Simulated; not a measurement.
## Ag wire along [100], 25 atoms a period: bands along the axis

The cell holds 25 atoms: 25 Ag. Cell: a = 15.100 Å, b = 15.100 Å, c = 3.716 Å, α = 90.0°, β = 90.0°, γ = 90.0°. Vacuum lies along a and b. The structure's axis is c.

| Property | Result |
| --- | --- |
| method | DFT PBE, plane waves, PAW; relaxation of a wire's period; PAW set soft_1 (and 1 further level or step) |
| program | unnamed code |
| settings of one run | cutoff 420 eV, 1×1×20 k-mesh, Fermi-Dirac occupations, smearing width 0.05 eV, PAW set soft 1 |
| cost | 2 runs, 17 s in all on 1 × NVIDIA GB200 with 16 threads of Arm Neoverse V2, shared host (the runs of this entry) |
| notes | Values taken over the cell’s volume include its vacuum. The program’s warnings: band table not solved further. |
| cell length, PBE | 3.716 Å |
| ballistic conductance by band crossings, a lower bound, PBE | 13 G₀ |

Under PBE the cell's length is 3.72 Å, and the bands cross the Fermi level 13 times between Γ and Z, which gives a perfect wire at least 13 G₀ (opposite crossings within one step of the path cancel in such a count).

## Rh wire along [110], 23 atoms a period: bands along the axis

The cell holds 23 atoms: 23 Rh. Cell: a = 18.290 Å, b = 17.633 Å, c = 2.657 Å, α = 90.0°, β = 90.0°, γ = 90.0°. Vacuum lies along a and b. The structure's axis is c.

- method: DFT PBE, plane waves, PAW; relaxation of a wire's period; PAW set soft_1 (and 1 further level or step)
- program: unnamed code
- settings of one run: cutoff 420 eV, 1×1×30 k-mesh, Fermi-Dirac occupations, smearing width 0.05 eV, PAW set soft 1
- cost: 2 runs, 22 s in all on 1 × NVIDIA GB200 with 16 threads of Arm Neoverse V2, shared host (the runs of this entry)
- notes: Values taken over the cell’s volume include its vacuum. The program’s warnings: band table not solved further.
- cell length, PBE: 2.657 Å
- ballistic conductance by band crossings, a lower bound, PBE: 26 G₀

Under PBE the cell's length is 2.66 Å, and the bands cross the Fermi level 26 times between Γ and Z, which gives a perfect wire at least 26 G₀ (opposite crossings within one step of the path cancel in such a count). No spin was allowed, though thin wires with open d shells can turn magnetic.

### Ta wire along [100], 37 atoms a period: bands along the axis

The cell holds 37 atoms: 37 Ta. Cell: a = 20.080 Å, b = 20.080 Å, c = 3.227 Å, α = 90.0°, β = 90.0°, γ = 90.0°. Vacuum lies along a and b. The structure's axis is c.

| Property | Result |
| --- | --- |
| method | DFT PBE, plane waves, PAW; relaxation of a wire's period; PAW set soft_1 (and 1 further level or step) |
| program | unnamed code |
| settings of one run | cutoff 420 eV, 1×1×25 k-mesh, Fermi-Dirac occupations, smearing width 0.05 eV, PAW set soft 1 |
| cost | 2 runs, 32 s in all on 1 × NVIDIA GB200 with 16 threads of Arm Neoverse V2, shared host (the runs of this entry) |
| notes | Values taken over the cell’s volume include its vacuum. The program’s warnings: band table not solved further. Spin-orbit coupling is left out. Spin-orbit coupling is left out, which matters for the bands of heavy atoms. |
| cell length, PBE | 3.227 Å |
| ballistic conductance by band crossings, a lower bound, PBE | 35 G₀ |

Under PBE the cell's length is 3.23 Å, and the bands cross the Fermi level 35 times between Γ and Z, which gives a perfect wire at least 35 G₀ (opposite crossings within one step of the path cancel in such a count). No spin was allowed, though thin wires with open d shells can turn magnetic.

[Hosts, paths, dates, database ids (printed as entryN), source tags and the programs' standing remarks are cut or masked in the printed files.]
